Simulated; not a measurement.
Entries from a set of simulations; values are calculated unless marked as measured. Some values are withheld and marked by numbers in brackets.

Sr2PH (built on the sites of a database entry of Sr2HN): phonons and vibrational spectra. Symmetry: R-3m, No. 166, trigonal system. Conventional cell: a = 4.337 Å, b = 4.337 Å, c = 18.704 Å, α = 90.00°, β = 90.00°, γ = 120.00°. Sr has 3 P at 2.94 Å and 3 H at 2.95 Å nearest. H has 6 Sr at 2.95 Å nearest. P has 6 Sr at 2.94 Å nearest. Farther neighbours are not listed. The calculation used DFT PBEsol, scalar-relativistic, plane waves, PAW, with cutoff 420 eV, 9×9×9 k-mesh, 3×3×3 q-mesh, fixed occupations in one of its runs. The space group after relaxation (within 0.01 Å) is R-3m and the volume per atom is 25.4 Å³. The gap on the k-mesh is 1.37 eV and the highest optical mode at the zone centre (no LO-TO term) is [1]. The top of the zone-centre spectrum with the field is 669 cm⁻¹ and the lowest optical zone-centre mode is 108 cm⁻¹. The mean high-frequency dielectric constant is 6.74, the mean static dielectric constant is 22.3 and the largest Born charge (third of the trace) is -3.13 e. The lowest mode on the q mesh (acoustic modes at Γ apart) is 27.6 cm⁻¹. The highest frequency on the path or at a solved wavevector is 674 cm⁻¹ and the imaginary modes on the 3×3×3 q mesh are none. It took 7 runs, 5.3 min in all on 8 threads of AMD EPYC 9R45, shared host (the runs of this entry). The structure was built from a prototype and need not be the compound's stable phase. The program's warnings: phonon interpolation lacks quadrupole term and vibrations at or below zero. The program warns that the interpolation holds no quadrupole term, so branches close to Γ can be off in this crystal. The starting cell was built on a prototype and not taken from a measurement, so the phase need not exist. These are harmonic frequencies at zero temperature: anharmonic shifts, linewidths and thermal expansion are left out.

```xyz
4
Lattice="2.1683 1.2519 6.2346 -2.1683 1.2519 6.2346 0.0000 -2.5038 6.2346" Properties=species:S:1:pos:R:3 pbc="T T T"
Sr    0.0000    0.0000   14.0376
Sr    0.0000    0.0000    4.6661
H     0.0000    0.0000    0.0000
P     0.0000    0.0000    9.3518
```

Q: Give the missing entries.

[1] highest optical mode at the zone centre (no LO-TO term) (Sr2PH (built on the sites of a database entry of Sr2HN)): 562 cm⁻¹. Without the field, the optical modes at Γ span 108 to 562 cm⁻¹.

[Logs are printed without paths, hosts, clocks, repeated set-up lines and the standing remarks that a program may print on its own settings, such as how far it seeks lower states.]

[Hosts, paths, dates, database ids (printed as entryN), source tags and the programs' standing remarks are cut or masked in the printed files.]
